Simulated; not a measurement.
## A GaN/AlN heterostructure: alignment and tunnelling

Aim: the band alignment of GaN/AlN and what a thin layer of the second crystal passes. The lead is GaN zinc blende(001) and the layer set into it AlN zinc blende(001), on a common net of side 3.217 Å (+0.0 % and +3.4 % against typed lattice constants near PBE's). Layer spacings come from each crystal relaxed along the normal on that net, and the joins take bond lengths estimated from both crystals. The first steps treat the bulk crystals alone. A measured valence offset exists (0.60 eV, GaN higher) and is compared at the end.

Method: PBE DFT, plane waves, PAW files, in the first sound run; inputs show where later runs differ.

### Step 1. The structure

Symmetry: F-43m, No. 216, cubic system. The conventional cell has a = 4.550 Å, b = 4.550 Å, c = 4.550 Å, α = 90.00°, β = 90.00°, γ = 90.00°. Ga has 4 N at 1.97 Å nearest. Nearest to N lie 4 Ga at 1.97 Å. Farther neighbours and most contacts between anions are not listed.

### Step 2. Relaxing along the normal, strain -0.0001, crystal GaN zinc blende(001)

The crystal is held to the common net and relaxed along the normal.

Contents of input.yaml:

```yaml
crystal:
  lattice:
    - [3.217, 0.0, 0.0]
    - [0.0, 3.217, 0.0]
    - [0.0, 0.0, 4.5503324789]
  atoms:
    - { symbol: Ga, position: [0.0, 0.0, 0.0] }
    - { symbol: "N", position: [0.5, 0.0, 0.25] }
    - { symbol: Ga, position: [0.5, 0.5, 0.5] }
    - { symbol: "N", position: [0.0, 0.5, 0.75] }
kpoints:
  mp_grid: { grid: [8, 8, 6] }
scf:
  occupations: { method: fixed }
  max_iter: 120
hamiltonian:
  xc: pbe
output: {}
relax:
  f_tol: 0.01
  max_steps: 40
  cell: { fix: [a, b, angles] }
```

Command:

```console
dft run input.yaml --threads 4 --pin off --max-ram 16384MiB --backend cpu --events-out ev --progress --plain --runs-dir out
```

Numbers of over 12 decimals in the logs are rounded to 6 here.

What it wrote:

```text
Engine: dft, aarch64-unknown-linux-gnu
Pseudopotentials: kind: paw
Pseudopotential: Ga, paw, valence charge 13, recommended cutoff 420 eV (normal), Ga.paw
Pseudopotential: N, paw, valence charge 5, recommended cutoff 420 eV (normal), N.paw
Functional definition: PBE
  parameter kappa = 0.804
  parameter beta = 0.066725
  exchange = pbe_x(kappa = kappa, mu = beta*pi^2/3)
  correlation = pbe_c(beta = beta)
Crystal: 4 atoms, lattice volume = 47.092 Å³
Basis set: ecut = 420 eV, 919 PW (Γ), exchange–correlation on 48×48×64 points (8 copies of the dense FFT grid, shifted against one another)
Bands: 22, of which v1, the nominal top of the filled ones, is band 18 counted from 1 (17 counted from 0)
Symmetry: 16 space group operations
Space group: I-4m2 (ITA 119), of the structure as read, at distance tolerance 3.6e-5 Å
k-points: 60 of 384 (time reversal used)
Non-local potential: Ga, projectors of the file, l = 0: 2, l = 1: 2, l = 2: 3, l = 3: 1
Non-local potential: N, projectors of the file, l = 0: 2, l = 1: 2, l = 2: 1
PAW form: soft (Blöchl's): semilocal exchange-correlation on the pseudo side does not see the compensation charge
PAW one-centre angular grid: Ga, 590 points (default); XC on 64 Gauss nodes
PAW one-centre angular grid: N, 110 points (default); XC on 64 Gauss nodes
Initial density: superposition of atomic densities (neutral atoms: chi_scale 0, normalization atom), corrected by the library's trained network
Initial wavefunctions: pseudopotential atomic-orbital guess
Functional: x = pbe(κ = 0.804, μ = 0.219515), c = pbe(β = 0.066725)
SCF iter   1: F=—  HF=-8335.814860 eV  |F-HF|=—  |Δ(HF+E_count)|=         —  Δρ=6.69e-4  dr2=1.02e-4  ethr=1.77e-3  ⟨swp⟩=4.3  Hψ=4574  notcnv=0  defer=82
preconditioner: auto → none  [insulator: Δε(μ)=1.531 eV  Ē_g=16.315 eV  n_scr=14 (ndim 8)  ℏωp=32.5 eV  f_vac=0.002  ε∞_Penn≈5.0]
SCF iter   2: F=—  HF=-8335.815492 eV  |F-HF|=—  |Δ(HF+E_count)|=   6.32e-4  Δρ=3.67e-4  dr2=2.40e-5  ethr=2.82e-7  ⟨swp⟩=2.9  Hψ=3164  notcnv=0  defer=119
SCF iter   3: F=—  HF=-8335.815602 eV  |F-HF|=—  |Δ(HF+E_count)|=   1.10e-4  Δρ=1.74e-4  dr2=5.35e-6  ethr=6.67e-8  ⟨swp⟩=2.0  Hψ=2295  notcnv=0  defer=48
SCF iter   4: F=—  HF=-8335.815631 eV  |F-HF|=—  |Δ(HF+E_count)|=   2.85e-5  Δρ=5.74e-5  dr2=8.91e-7  ethr=1.49e-8  ⟨swp⟩=2.0  Hψ=2400  notcnv=0  defer=89
iter 5 did not close the SCF: its close was put off for the readings that it lacked (scf_convergence_deferred on its scf_iter line)
SCF iter   5: F=-8335.815632 eV  HF=-8335.815632 eV  |F-HF|=1.51e-8  |Δ(HF+E_count)|=   1.29e-6  Δρ=8.34e-6  dr2=1.60e-8  ethr=2.47e-9  ⟨swp⟩=2.5  Hψ=2328  notcnv=0  defer=99
SCF iter   6: F=-8335.815632 eV  HF=-8335.815632 eV  |F-HF|=1.20e-8  |Δ(HF+E_count)|=   4.80e-8  Δρ=7.03e-6  dr2=1.17e-8  ethr=4.44e-11  ⟨swp⟩=2.0  Hψ=4994  notcnv=0
SCF 1 converged in 6 iterations: F = -8335.815632 eV  dr2 = 1.17e-8
  greatest PAW one-centre occupation: 0.995 electrons in one spin orbital (limit 2), on the Ga atom at site 2 (counted from 0), in its partial waves of l = 2
relax step   1: F+E_penalty+E_count = -8335.81563224 eV  Δ(F+E_penalty+E_count) = +0.000e0 eV  max|allowed force component| = 4.857e-17 eV/Å  Δτ_max = 0.0000 Å  P = -0.147 GPa  Ω = 47.092 Å³  fix = [a, b, alpha, beta, gamma]  reactions: a -0.137, b -0.137 GPa  (6 SCF iters, dr2 threshold 1.00e-7 eV, accepted)
Crystal: 4 atoms, lattice volume = 47.071 Å³
Initial density: handed on by an earlier stage of this run
Initial wavefunctions: those handed on with the density
iter 1 solved again at ethr=1.09e-8 eV; its pass at ethr=3.10e-3 eV (dr2=3.94e-6 eV) is discarded
SCF iter   1: F=—  HF=-8335.815668 eV  |F-HF|=—  |Δ(HF+E_count)|=         —  Δρ=9.14e-5  dr2=4.14e-6  ethr=1.09e-8  ⟨swp⟩=2.1  Hψ=5908  notcnv=0
automatic band count: iteration 1 solves 21 bands in place of 22: the levels show a gap, and the empty bands left out lie too high to hold charge; the band table lists the bands solved (type scf.n_extra_bands for more)
preconditioner: auto → none  [insulator: Δε(μ)=1.538 eV  Ē_g=15.813 eV  n_scr=14 (ndim 8)  ℏωp=32.5 eV  f_vac=0.002  ε∞_Penn≈5.2]
SCF iter   2: F=—  HF=-8335.815710 eV  |F-HF|=—  |Δ(HF+E_count)|=   4.20e-5  Δρ=4.78e-5  dr2=8.53e-7  ethr=1.09e-8  ⟨swp⟩=2.0  Hψ=2337  notcnv=0
SCF iter   3: F=-8335.815710 eV  HF=-8335.815710 eV  |F-HF|=9.16e-9  |Δ(HF+E_count)|=   2.01e-7  Δρ=1.33e-5  dr2=5.54e-8  ethr=1.98e-10  ⟨swp⟩=3.0  Hψ=5287  notcnv=0
SCF 2 converged in 3 iterations: F = -8335.815710 eV  dr2 = 5.54e-8
relax step   2: F+E_penalty+E_count = -8335.81570980 eV  Δ(F+E_penalty+E_count) = -7.756e-5 eV  max|allowed force component| = 6.592e-17 eV/Å  Δτ_max = 0.0000 Å  P = -0.070 GPa  Ω = 47.071 Å³  energy of the carried Pulay correction = +6.320e-5 eV  fix = [a, b, alpha, beta, gamma]  reactions: a -0.078, b -0.078 GPa  (3 SCF iters, dr2 threshold 7.14e-8 eV, accepted)
Crystal: 4 atoms, lattice volume = 47.061 Å³
iter 1 solved again at ethr=3.21e-9 eV; its pass at ethr=3.10e-3 eV (dr2=1.15e-6 eV) is discarded
SCF iter   1: F=—  HF=-8335.815699 eV  |F-HF|=—  |Δ(HF+E_count)|=         —  Δρ=4.93e-5  dr2=1.21e-6  ethr=3.21e-9  ⟨swp⟩=2.1  Hψ=5888  notcnv=0
automatic band count: iteration 1 solves 21 bands in place of 22: the levels show a gap, and the empty bands left out lie too high to hold charge; the band table lists the bands solved (type scf.n_extra_bands for more)
preconditioner: auto → none  [insulator: Δε(μ)=1.538 eV  Ē_g=15.815 eV  n_scr=14 (ndim 8)  ℏωp=32.5 eV  f_vac=0.002  ε∞_Penn≈5.2]
SCF iter   2: F=—  HF=-8335.815742 eV  |F-HF|=—  |Δ(HF+E_count)|=   4.28e-5  Δρ=2.82e-5  dr2=2.63e-7  ethr=3.21e-9  ⟨swp⟩=2.0  Hψ=2337  notcnv=0
SCF iter   3: F=—  HF=-8335.815742 eV  |F-HF|=—  |Δ(HF+E_count)|=   4.15e-8  Δρ=1.04e-5  dr2=3.33e-8  ethr=7.31e-10  ⟨swp⟩=2.0  Hψ=1636  notcnv=0
SCF iter   4: F=-8335.815742 eV  HF=-8335.815742 eV  |F-HF|=2.15e-9  |Δ(HF+E_count)|=   1.23e-8  Δρ=2.83e-6  dr2=2.38e-9  ethr=2.10e-11  ⟨swp⟩=4.0  Hψ=4734  notcnv=0
SCF 3 converged in 4 iterations: F = -8335.815742 eV  dr2 = 2.38e-9
relax step   3: F+E_penalty+E_count = -8335.81574204 eV  Δ(F+E_penalty+E_count) = -3.225e-5 eV  max|allowed force component| = 5.204e-17 eV/Å  Δτ_max = 0.0000 Å  P = -0.033 GPa  Ω = 47.061 Å³  energy of the carried Pulay correction = +9.372e-5 eV  fix = [a, b, alpha, beta, gamma]  reactions: a -0.050, b -0.050 GPa  (4 SCF iters, dr2 threshold 7.57e-9 eV, accepted)
Initial wavefunctions: pseudopotential atomic-orbital guess (no wavefunctions were taken with the density)
iter 1 solved again at ethr=2.17e-8 eV; its pass at ethr=3.10e-3 eV (dr2=7.83e-6 eV) is discarded
SCF iter   1: F=—  HF=-8335.815610 eV  |F-HF|=—  |Δ(HF+E_count)|=         —  Δρ=5.06e-6  dr2=3.36e-9  ethr=2.17e-8  ⟨swp⟩=3.1  Hψ=8558  notcnv=0  defer=117
preconditioner: auto → none  [insulator: Δε(μ)=1.538 eV  Ē_g=16.324 eV  n_scr=14 (ndim 8)  ℏωp=32.5 eV  f_vac=0.002  ε∞_Penn≈5.0]
SCF iter   2: F=—  HF=-8335.815654 eV  |F-HF|=—  |Δ(HF+E_count)|=   4.38e-5  Δρ=3.12e-6  dr2=2.14e-9  ethr=9.33e-12  ⟨swp⟩=2.0  Hψ=2405  notcnv=0  defer=44
SCF iter   3: F=—  HF=-8335.815654 eV  |F-HF|=—  |Δ(HF+E_count)|=   1.00e-9  Δρ=1.66e-6  dr2=3.27e-10  ethr=5.94e-12  ⟨swp⟩=2.0  Hψ=2179  notcnv=0  defer=44
SCF iter   4: F=—  HF=-8335.815654 eV  |F-HF|=—  |Δ(HF+E_count)|=  5.55e-10  Δρ=6.14e-7  dr2=5.26e-11  ethr=1.00e-12  ⟨swp⟩=2.0  Hψ=1719  notcnv=0  defer=44
SCF iter   5: F=-8335.815654 eV  HF=-8335.815654 eV  |F-HF|=3.64e-12  |Δ(HF+E_count)|=  1.11e-10  Δρ=1.54e-7  dr2=3.21e-12  ethr=1.00e-12  ⟨swp⟩=4.0  Hψ=4779  notcnv=0
SCF 4 converged in 5 iterations: F = -8335.815654 eV  dr2 = 3.21e-12
relax step   4: F+E_penalty+E_count = -8335.81565410 eV  Δ(F+E_penalty+E_count) = +8.795e-5 eV  max|allowed force component| = 9.714e-17 eV/Å  Δτ_max = 0.0000 Å  P = -0.036 GPa  Ω = 47.061 Å³  fix = [a, b, alpha, beta, gamma]  reactions: a -0.052, b -0.052 GPa  stress off target by 4.72e-3 GPa on what of the cell is left free  SCF on the basis re-selected at this cell (its energy is not comparable with the rows above)  (5 SCF iters)
basis re-selected at this cell: Δ(F+E_penalty+E_count) = +8.795e-5 eV, ΔP = -0.003 GPa vs the last step (what re-selecting the basis moved, of the pressure what is left beyond the Pulay correction that the steps carried, after the strain that the cell walked since its last selection, with what the two solves' SCF thresholds leave and, on support functions, any second-order correction that the steps lacked; it is no m [...]
SCF converged after 5 iterations
Free energy (F): -8335.815654 eV
Harris-Foulkes:  -8335.815654 eV  (|F-HF|=3.64e-12)
Internal energy: -8335.815654 eV  (E = F + TS)
E sigma→0 (E₀):  -8335.815654 eV
Fermi energy:    9.236534 eV
--- Per-component energies (eV) ---
  E_band       = -24.630395
  E_kinetic    = 491.984817
  E_local      = -3943.239384  (includes V_loc(G=0)·N_el)
  E_nonlocal   = 948.463560
  E_hartree    = 1810.109796
  E_xc         = -256.805031
  E_vxc        = -267.214187  (∫ρ·V_xc dr)
  E_paw        = -4240.642216  (= ΣΔE_a)
  E_vpaw       = -874.844842  (= ΣTr[D̂ρ^β])
  E_aug_tail   = 0.000062  (compensation charges beyond the density's cutoff)
  E_ewald      = -3145.687257
  E_smearing   = -0.000000  (= −TS)
  E_closure    = 0.000000  (closes the sum)
  Σ components = -8335.815654   (vs F -8335.815654, Δ=0.00e0)
--- Forces (eV/Å), atoms counted from 1 ---
  atom   1  Ga     0.00000000     0.00000000     0.00000000
  atom   2  N     -0.00000000    -0.00000000     0.00000000
  atom   3  Ga     0.00000000     0.00000000     0.00000000
  atom   4  N     -0.00000000    -0.00000000    -0.00000000
  max |Σ_I F_I| component: 6.94e-17 eV/Å
--- Stress (GPa, compression-positive) ---
       -0.051634       0.000000      -0.000000
        0.000000      -0.051634       0.000000
       -0.000000      -0.000000      -0.004722
  P = ⅓ Tr σ = -0.0360 GPa (-0.360 kbar)
--- Relaxed structure (3 steps of the walk, 3 accepted, 1 SCFs on fresh bases) ---
  F+E_penalty+E_count = -8335.81565410 eV   max|allowed force component| = 9.714e-17 eV/Å   (the final SCF, on the basis selected at the relaxed cell)
  cell:  # Å, volume = 47.0613 Å³
    - [3.217, 0.0, 0]
    - [0.0, 3.217, 0]
    - [0, 0, 4.547389]
  atoms:
    - { symbol: Ga, position: [0, 0, 0] }
    - { symbol: N, position: [0.5, 0, 0.25] }
    - { symbol: Ga, position: [0.5, 0.5, 0.5] }
    - { symbol: N, position: [0, 0.5, 0.75] }
```

Run time: 5.2 s. Hardware: 4 threads of Arm Neoverse V1, shared host; peak memory 0.39 GiB.

Little changed from the start: no atom moved by 0.005 Å and no cell edge by 0.1 %.

This step gave:

```
free energy  : -8335.8157 eV
Fermi energy : 9.237 eV
pressure     : -0.03600 GPa
```

### Step 3. Band edges, strain -0.0001, crystal GaN zinc blende(001)

The band edges of this cell are searched, off the mesh as well.

Edit input.yaml of step 2 so:

```diff
@@ -4,3 +4,3 @@
     - [0.0, 3.217, 0.0]
-    - [0.0, 0.0, 4.5503324789]
+    - [0.0, 0.0, 4.5473890525]
   atoms:
@@ -12,2 +12,3 @@
   mp_grid: { grid: [8, 8, 6] }
+  band_path: { path: [VBM, CBM], npoints: 24 }
 scf:
@@ -17,6 +18,7 @@
   xc: pbe
-output: {}
-relax:
-  f_tol: 0.01
-  max_steps: 40
-  cell: { fix: [a, b, angles] }
+output:
+  eigenvalues: true
+checkpoint:
+  write: GaN.run
+  compress: false
+  write_wavefunctions: false
```

What it wrote:

```text
[...]
Crystal: 4 atoms, lattice volume = 47.061 Å³
Basis set: ecut = 420 eV, 919 PW (Γ)
Bands: 22, of which v1, the nominal top of the filled ones, is band 18 counted from 1 (17 counted from 0)
Symmetry: 16 space group operations
[...]
k-points: 60 of 384 (time reversal used)
[...]
SCF iter   1: F=—  HF=-8335.814914 eV  |F-HF|=—  |Δ(HF+E_count)|=         —  Δρ=6.67e-4  dr2=1.00e-4  ethr=1.77e-3  ⟨swp⟩=4.3  Hψ=4597  notcnv=0  defer=80
[...]
SCF iter   6: F=-8335.815649 eV  HF=-8335.815649 eV  |F-HF|=1.08e-8  |Δ(HF+E_count)|=   4.82e-8  Δρ=6.92e-6  dr2=1.11e-8  ethr=4.51e-11  ⟨swp⟩=3.2  Hψ=5354  notcnv=0
SCF 1 converged in 6 iterations: F = -8335.815649 eV  dr2 = 1.11e-8
[...]
NSCF: frozen V_eff on 40 k-points
[...]
SCF converged after 6 iterations
Free energy (F): -8335.815649 eV
[...]
Internal energy: -8335.815649 eV  (E = F + TS)
E sigma→0 (E₀):  -8335.815649 eV
Fermi energy:    9.236481 eV
[...]
--- Band table (eV; the first three rows and the last of 60) ---
  k-point 0: bands = [... 14 lower, 6.6265, 9.2344, 9.2344, 9.2365, 10.7745, 12.5796, 15.7301, 19.3714]
  k-point 1: bands = [... 14 lower, 6.7737, 8.3677, 9.0186, 9.0186, 11.6720, 12.8300, 15.8156, 18.7642]
  k-point 2: bands = [... 14 lower, 7.1900, 7.1900, 8.4711, 8.4711, 12.9335, 13.4344, 16.0105, 17.5309]
  k-point 59: bands = [... 14 lower, 5.6630, 5.6630, 5.7322, 5.7322, 15.4012, 15.4012, 17.3429, 17.3429]
```

Run time: 3.7 s. Hardware: 4 threads; peak memory 0.37 GiB.

This step gave:

| Item | Value |
| --- | --- |
| free energy | -8335.8156 eV |
| Fermi energy | 9.236 eV |
| gap on the k-mesh | 1.538 eV |
| gap on path | 1.538 eV, by band count; negative where bands overlap |
| edge places on path | 0, 0 1/A along the path |

Levels at VBM (eV): -6.01, -2.61, -2.61, 0.00, 0.00, 0.00, 1.54, 3.34, 6.49.

The searched edges give 1.54 eV, as on the mesh.

(Continued in part 2 of 5.)

[Logs are printed without paths, hosts, clocks, repeated set-up lines and the standing remarks that a program may print on its own settings, such as how far it seeks lower states.]

[Hosts, paths, dates, database ids (printed as entryN), source tags and the programs' standing remarks are cut or masked in the printed files.]
